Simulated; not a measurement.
## What other settings do to the phonons of Y2CO2 monolayer

Aim: a phonon run on Y2CO2 monolayer at the usual settings, then tests of other inputs against it.

Calculated with an electronic-structure code; DFT PBEsol, scalar-relativistic, plane waves, PAW; PAW set soft_1.

Most raw output is cut from this account.

## (1) Set-up

The cell holds 5 atoms: 1 C, 2 Y and 2 O. Its edges and angles: a = 3.492 Å, b = 3.492 Å, c = 33.706 Å, α = 90.0°, β = 90.0°, γ = 120.0°. Vacuum lies along c.

## (2) Linear response at the zone centre

The cell comes from relaxations at this level that are not shown. The zone centre comes first: it holds the modes that light can see, as far as symmetry allows. No field response is asked, since the mesh shows no gap.

File input.yaml:

```yaml
crystal:
  lattice:
    - [3.4919716954, 0.0, 0.0]
    - [-1.7459858477, 3.0241361975, 0.0]
    - [0.0, 0.0, 33.7057879802]
  atoms:
    - { symbol: C, position: [0.0, 0.0, 0.2966849494] }
    - { symbol: "Y", position: [0.3333333333, 0.6666666667, 0.3485361879] }
    - { symbol: "Y", position: [0.6666666667, 0.3333333333, 0.2448337109] }
    - { symbol: O, position: [0.6666666667, 0.3333333333, 0.3706391467] }
    - { symbol: O, position: [0.3333333333, 0.6666666667, 0.2227307521] }
  periodic: [true, true, false]
kpoints:
  mp_grid: { grid: [12, 12, 1] }
hamiltonian:
  xc: pbesol
  pseudopotentials: { kind: paw, paw: { folder: soft_1 }, xc_functional: pbe }
scf:
  occupations: { method: methfessel_paxton, width: 0.2 }
output:
  eigenvalues: true
phonons:
  method: dfpt
```

On the command line:

```bash
dft run input.yaml --threads 4 --pin off --max-ram 16384MiB --backend cpu --events-out ev --progress --plain --runs-dir out
```

Elapsed: 1.9 min, on 4 threads of Arm Neoverse V2, shared host; peak memory 1.7 GiB; 7.4 min of CPU time.

Numbers from this step:

```yaml
gap_on_the_k_mesh: 0 eV
sum_rule_residual_before_enforcement: 5.53e-5 eV/Å²
point_group: -3m
area_per_atom: 2.112 Å²
highest_optical_mode_at_the_zone_centre_no_lo_to_term: 443.6 cm⁻¹
lowest_optical_zone_centre_mode: 65.1 cm⁻¹
```

Patterns of degenerate modes are one choice out of their space. The modes at Γ (shares of kinetic energy by element, %):

```
mode  frequency (cm⁻¹)  symmetry  C %  Y %  O %
   1               0.0  acoustic    5   80   14
   2               0.0  acoustic    5   80   14
   3               0.0  acoustic    5   80   14
   4              65.1        Eg    0   86   14
   5              65.1        Eg    0   86   14
   6             105.3       A1g    0   86   14
   7             279.8        Eu   93    7    0
   8             279.8        Eu   93    7    0
   9             400.9       A2u   46   18   36
  10             419.8       A1g    0   14   86
  11             429.9        Eg    0   14   86
  12             429.9        Eg    0   14   86
  13             437.6       A2u   49    1   50
  14             443.6        Eu    2   13   85
  15             443.6        Eu    2   13   85
```

Displacements in mode 4 (65.1 cm⁻¹), the largest set to 1:
```
C1   0.00  0.00  0.00
Y2  -0.60  1.00  0.00
Y3   0.60 -1.00  0.00
O4  -0.57  0.95  0.00
O5   0.57 -0.95  0.00
```

Displacements in mode 7 (279.8 cm⁻¹), the largest set to 1:
```
C1   1.00  0.00  0.00
Y2  -0.07  0.00  0.00
Y3  -0.07  0.00  0.00
O4   0.02  0.00  0.00
O5   0.02  0.00  0.00
```

Before it was imposed, the acoustic sum rule was missed by 5.5e-5 eV/Å². Small misses are needed for a sound result but don't prove that mesh and cutoff are converged. The lowest optical mode is real, 65.1 cm⁻¹.

## (3) Response at finite wavevector

Stability and thermal properties need the whole zone. Linear response on a 6×6×1 q mesh gives force constants as far as a supercell of that size would.

input.yaml: that of step 2 with these lines changed.

```diff
@@ -23 +23,10 @@
   method: dfpt
+  qmesh: [6, 6, 1]
+  temperatures: { t_max: 1000, t_step: 50 }
+  qpath:
+    path:
+      - [0.0, 0.0, 0.0]
+      - [0.5, 0.0, 0.0]
+      - [0.33333333, 0.33333333, 0.0]
+      - [0.0, 0.0, 0.0]
+    npoints: 10
```

Run time: 24 min. Hardware: 4 threads; peak memory 2.9 GiB; 1.6 h of CPU time.

This step gave:

```
sum-rule residual before enforcement                       : 1.69e-5 eV/Å²
lowest frequency on the path                               : 0 cm⁻¹
highest frequency on the path or at a solved wavevector    : 537 cm⁻¹
mean frequency                                             : 278.8 cm⁻¹
lowest mode on the q mesh (acoustic modes at Γ apart)      : 33.75 cm⁻¹
zero-point energy per atom                                 : 51.84 meV
heat capacity at 300 K                                     : 20.91 J/(mol atoms K)
vibrational entropy at 300 K                               : 25.38 J/(mol atoms K)
edges of the widest gap between branches, on path and mesh : 279.8, 346.2 cm⁻¹
```

Frequencies (cm⁻¹) solved at each irreducible wavevector; negative means imaginary. Frequencies by wavevector, by row:

```
q in reciprocal lattice units  star  mode 1  mode 2  mode 3  mode 4  mode 13  mode 14  mode 15
                        0 0 0     1       0       0       0    65.1    437.6    443.6    443.6
                   0 0.1667 0     6    39.9    55.9    74.1    85.9    438.9    464.9    508.9
                   0 0.3333 0     6    33.8    77.9   101.6   119.8    429.2    505.8    529.4
                     0 -0.5 0     3    70.6   101.1   125.9   134.5    424.8      506      537
              0.1667 0.1667 0     6    48.6    65.2   113.1   125.2    435.1    494.8    526.5
              0.1667 0.3333 0    12    55.5    90.5   147.9   155.9    432.8    509.2    525.2
              0.3333 0.3333 0     2    39.7    39.7   133.8   133.8    440.1    511.1    511.1
```

Symmetry leaves 7 wavevectors to solve. The lowest mode among them, the acoustic zeros apart, lies at q = (0, 0.333, 0) and is real, 33.8 cm⁻¹.

## (4) Test: a typed displacement of 0.3 Å

The change under test: a typed displacement of 0.3 Å. A short step drowns in force noise and a long one picks up anharmonic terms. Against the base run the input also has finite displacements, to which this key belongs, in place of linear response, in the unit cell and a cap on SCF iterations.

input.yaml, the sections that differ from step 3:

```yaml
scf:
  occupations: { method: methfessel_paxton, width: 0.2 }
  max_iter: 50
phonons:
  method: fd
  supercell: [1, 1, 1]
  amplitude: 0.3
# crystal, kpoints, hamiltonian, output: as in step 3
```

It took 2.6 min on 4 threads; peak memory 0.82 GiB; 10 min of CPU time.

Numbers from this step:

```
sum-rule residual before enforcement                    : 0.002524 eV/Å²
highest optical mode at the zone centre (no LO-TO term) : 443.9 cm⁻¹
lowest optical zone-centre mode                         : 65.13 cm⁻¹
```

Patterns of degenerate modes are one choice out of their space. Modes at Γ, with each element's share of the kinetic energy:

```
mode  frequency (cm⁻¹)  symmetry  C %  Y %  O %
   1               0.0  acoustic    5   80   14
   2               0.0  acoustic    5   80   14
   3               0.0  acoustic    5   80   14
   4              65.1        Eg    0   86   14
   5              65.1        Eg    0   86   14
   6             105.4       A1g    0   86   14
   7             279.9        Eu   93    7    0
   8             279.9        Eu   93    7    0
   9             401.0       A2u   46   18   36
  10             419.9       A1g    0   14   86
  11             430.1        Eg    0   14   86
  12             430.1        Eg    0   14   86
  13             437.6       A2u   49    1   50
  14             443.9        Eu    2   13   85
  15             443.9        Eu    2   13   85
```

With finite displacements and a typed displacement of 0.3 Å in place of linear response, the modes at Γ move by up to 0.2 cm⁻¹. The program judged the typed step too long and went on with 0.01875 Å, as its log says.

## (5) Test: cold smearing 0.2 eV

The change under test: cold smearing 0.2 eV. Smearing changes how the states near the Fermi level or the gap screen a displacement. Against the base run the input also has a 2×2×1 q mesh.

input.yaml: that of step 4 with these lines changed.

```diff
@@ -18,4 +18,3 @@
 scf:
-  occupations: { method: methfessel_paxton, width: 0.2 }
-  max_iter: 50
+  occupations: { method: cold, width: 0.2 }
 output:
@@ -23,4 +22,11 @@
 phonons:
-  method: fd
-  supercell: [1, 1, 1]
-  amplitude: 0.3
+  method: dfpt
+  qmesh: [2, 2, 1]
+  temperatures: { t_max: 1000, t_step: 50 }
+  qpath:
+    path:
+      - [0.0, 0.0, 0.0]
+      - [0.5, 0.0, 0.0]
+      - [0.33333333, 0.33333333, 0.0]
+      - [0.0, 0.0, 0.0]
+    npoints: 10
```

The job ended after 3.8 min (4 threads; peak memory 1.5 GiB).

This step gave:

```yaml
sum_rule_residual_before_enforcement: 4.99e-5 eV/Å²
highest_frequency_on_the_path_or_at_a_solved_wavevector: 537.3 cm⁻¹
mean_frequency: 282.3 cm⁻¹
highest_optical_mode_at_the_zone_centre_no_lo_to_term: 444.5 cm⁻¹
lowest_optical_zone_centre_mode: 65.5 cm⁻¹
lowest_mode_on_the_q_mesh_acoustic_modes_at_gamma_apart: 65.5 cm⁻¹
zero_point_energy_per_atom: 52.49 meV
heat_capacity_at_300_k: 20.88 J/(mol atoms K)
vibrational_entropy_at_300_k: 24.47 J/(mol atoms K)
edges_of_the_widest_gap_between_branches_on_path_and_mesh: 279.6, 363 cm⁻¹
```

Frequencies (cm⁻¹) solved at each irreducible wavevector; negative means imaginary. Frequencies by wavevector, by row:

```
q in reciprocal lattice units  star  mode 1  mode 2  mode 3  mode 4  mode 13  mode 14  mode 15
                        0 0 0     1       0       0       0    65.5    437.7    444.5    444.5
                     0 -0.5 0     3    71.8   101.3   125.5     134    425.8    506.1    537.3
```

Patterns of degenerate modes are one choice out of their space. Modes at Γ, with each element's share of the kinetic energy:

```
mode  frequency (cm⁻¹)  symmetry  C %  Y %  O %
   1               0.0  acoustic    5   80   14
   2               0.0  acoustic    5   80   14
   3               0.0  acoustic    5   80   14
   4              65.5        Eg    0   86   14
   5              65.5        Eg    0   86   14
   6             106.9       A1g    0   86   14
   7             279.6        Eu   93    7    0
   8             279.6        Eu   93    7    0
   9             402.0       A2u   43   19   38
  10             419.7       A1g    0   14   86
  11             432.3        Eg    0   14   86
  12             432.3        Eg    0   14   86
  13             437.7       A2u   51    1   48
  14             444.5        Eu    2   13   85
  15             444.5        Eu    2   13   85
```

With cold smearing 0.2 eV the modes at Γ move by up to 2.4 cm⁻¹.

## (6) Test: Fermi-Dirac smearing 0.025 eV

The change under test: Fermi-Dirac smearing 0.025 eV. Smearing changes how the states near the Fermi level or the gap screen a displacement. Against the base run the input also has a 2×2×1 q mesh.

input.yaml: that of step 5 with these lines changed.

```diff
@@ -18,3 +18,3 @@
 scf:
-  occupations: { method: cold, width: 0.2 }
+  occupations: { method: fermi_dirac, width: 0.025 }
 output:
```

Wall time 4 min (4 threads); peak memory 1.5 GiB; 16 min of CPU time.

Numbers from this step:

```yaml
sum_rule_residual_before_enforcement: 8.83e-5 eV/Å²
highest_frequency_on_the_path_or_at_a_solved_wavevector: 536.5 cm⁻¹
mean_frequency: 282.9 cm⁻¹
highest_optical_mode_at_the_zone_centre_no_lo_to_term: 444.0 cm⁻¹
lowest_optical_zone_centre_mode: 65.26 cm⁻¹
lowest_mode_on_the_q_mesh_acoustic_modes_at_gamma_apart: 65.26 cm⁻¹
zero_point_energy_per_atom: 52.59 meV
heat_capacity_at_300_k: 20.87 J/(mol atoms K)
vibrational_entropy_at_300_k: 24.38 J/(mol atoms K)
edges_of_the_widest_gap_between_branches_on_path_and_mesh: 281.1, 363.3 cm⁻¹
```

Frequencies (cm⁻¹) solved at each irreducible wavevector; negative means imaginary. Frequencies by wavevector, by row:

```
q in reciprocal lattice units  star  mode 1  mode 2  mode 3  mode 4  mode 13  mode 14  mode 15
                        0 0 0     1       0       0       0    65.3    434.6      444      444
                     0 -0.5 0     3    69.6    99.9   125.6   135.1    424.8    505.2    536.5
```

Patterns of degenerate modes are one choice out of their space. The modes at Γ (shares of kinetic energy by element, %):

```
mode  frequency (cm⁻¹)  symmetry  C %  Y %  O %
   1               0.0  acoustic    5   80   14
   2               0.0  acoustic    5   80   14
   3               0.0  acoustic    5   80   14
   4              65.3        Eg    0   86   14
   5              65.3        Eg    0   86   14
   6             101.9       A1g    0   87   13
   7             281.1        Eu   93    7    0
   8             281.1        Eu   93    7    0
   9             390.4       A2u   59   17   24
  10             418.2       A1g    0   13   87
  11             428.3        Eg    0   14   86
  12             428.3        Eg    0   14   86
  13             434.6       A2u   36    3   61
  14             444.0        Eu    2   13   85
  15             444.0        Eu    2   13   85
```

With Fermi-Dirac smearing 0.025 eV the modes at Γ move by up to 10.6 cm⁻¹.

## (7) Summary of results

| Quantity | Value |
| --- | --- |
| highest optical mode at the zone centre (no LO-TO term), base | 444 cm⁻¹ |
| lowest optical zone-centre mode, base | 65.1 cm⁻¹ |
| highest optical mode at the zone centre (no LO-TO term), a typed displacement of 0.3 Å | 444 cm⁻¹ |
| lowest optical zone-centre mode, a typed displacement of 0.3 Å | 65.1 cm⁻¹ |
| highest optical mode at the zone centre (no LO-TO term), cold smearing 0.2 eV | 444 cm⁻¹ |
| lowest optical zone-centre mode, cold smearing 0.2 eV | 65.5 cm⁻¹ |
| highest optical mode at the zone centre (no LO-TO term), Fermi-Dirac smearing 0.025 eV | 444 cm⁻¹ |
| lowest optical zone-centre mode, Fermi-Dirac smearing 0.025 eV | 65.3 cm⁻¹ |

**Reading.** Of the tests that ran, the largest move (10.6 cm⁻¹) comes with Fermi-Dirac smearing 0.025 eV. With finite displacements and a typed displacement of 0.3 Å in place of linear response, the modes at Γ move by up to 0.2 cm⁻¹. The program judged the typed step too long and went on with 0.01875 Å, as its log says. With cold smearing 0.2 eV the modes at Γ move by up to 2.4 cm⁻¹. With Fermi-Dirac smearing 0.025 eV the modes at Γ move by up to 10.6 cm⁻¹. With no gap, or one that is small against the smearing, the frequencies hang on the k mesh and the smearing, most of all near Kohn anomalies. In a sheet or slab the interpolated bending branch near Γ is rough, since the rotational sum rule isn't imposed. The PAW files were made for PBE and serve the other functionals too. The starting cell was built on a prototype and not taken from a measurement. These are harmonic frequencies at zero temperature: anharmonic shifts, linewidths and thermal expansion are left out.

[Logs are printed without paths, hosts, clocks, repeated set-up lines and the standing remarks that a program may print on its own settings, such as how far it seeks lower states.]

[Hosts, paths, dates, database ids (printed as entryN), source tags and the programs' standing remarks are cut or masked in the printed files.]
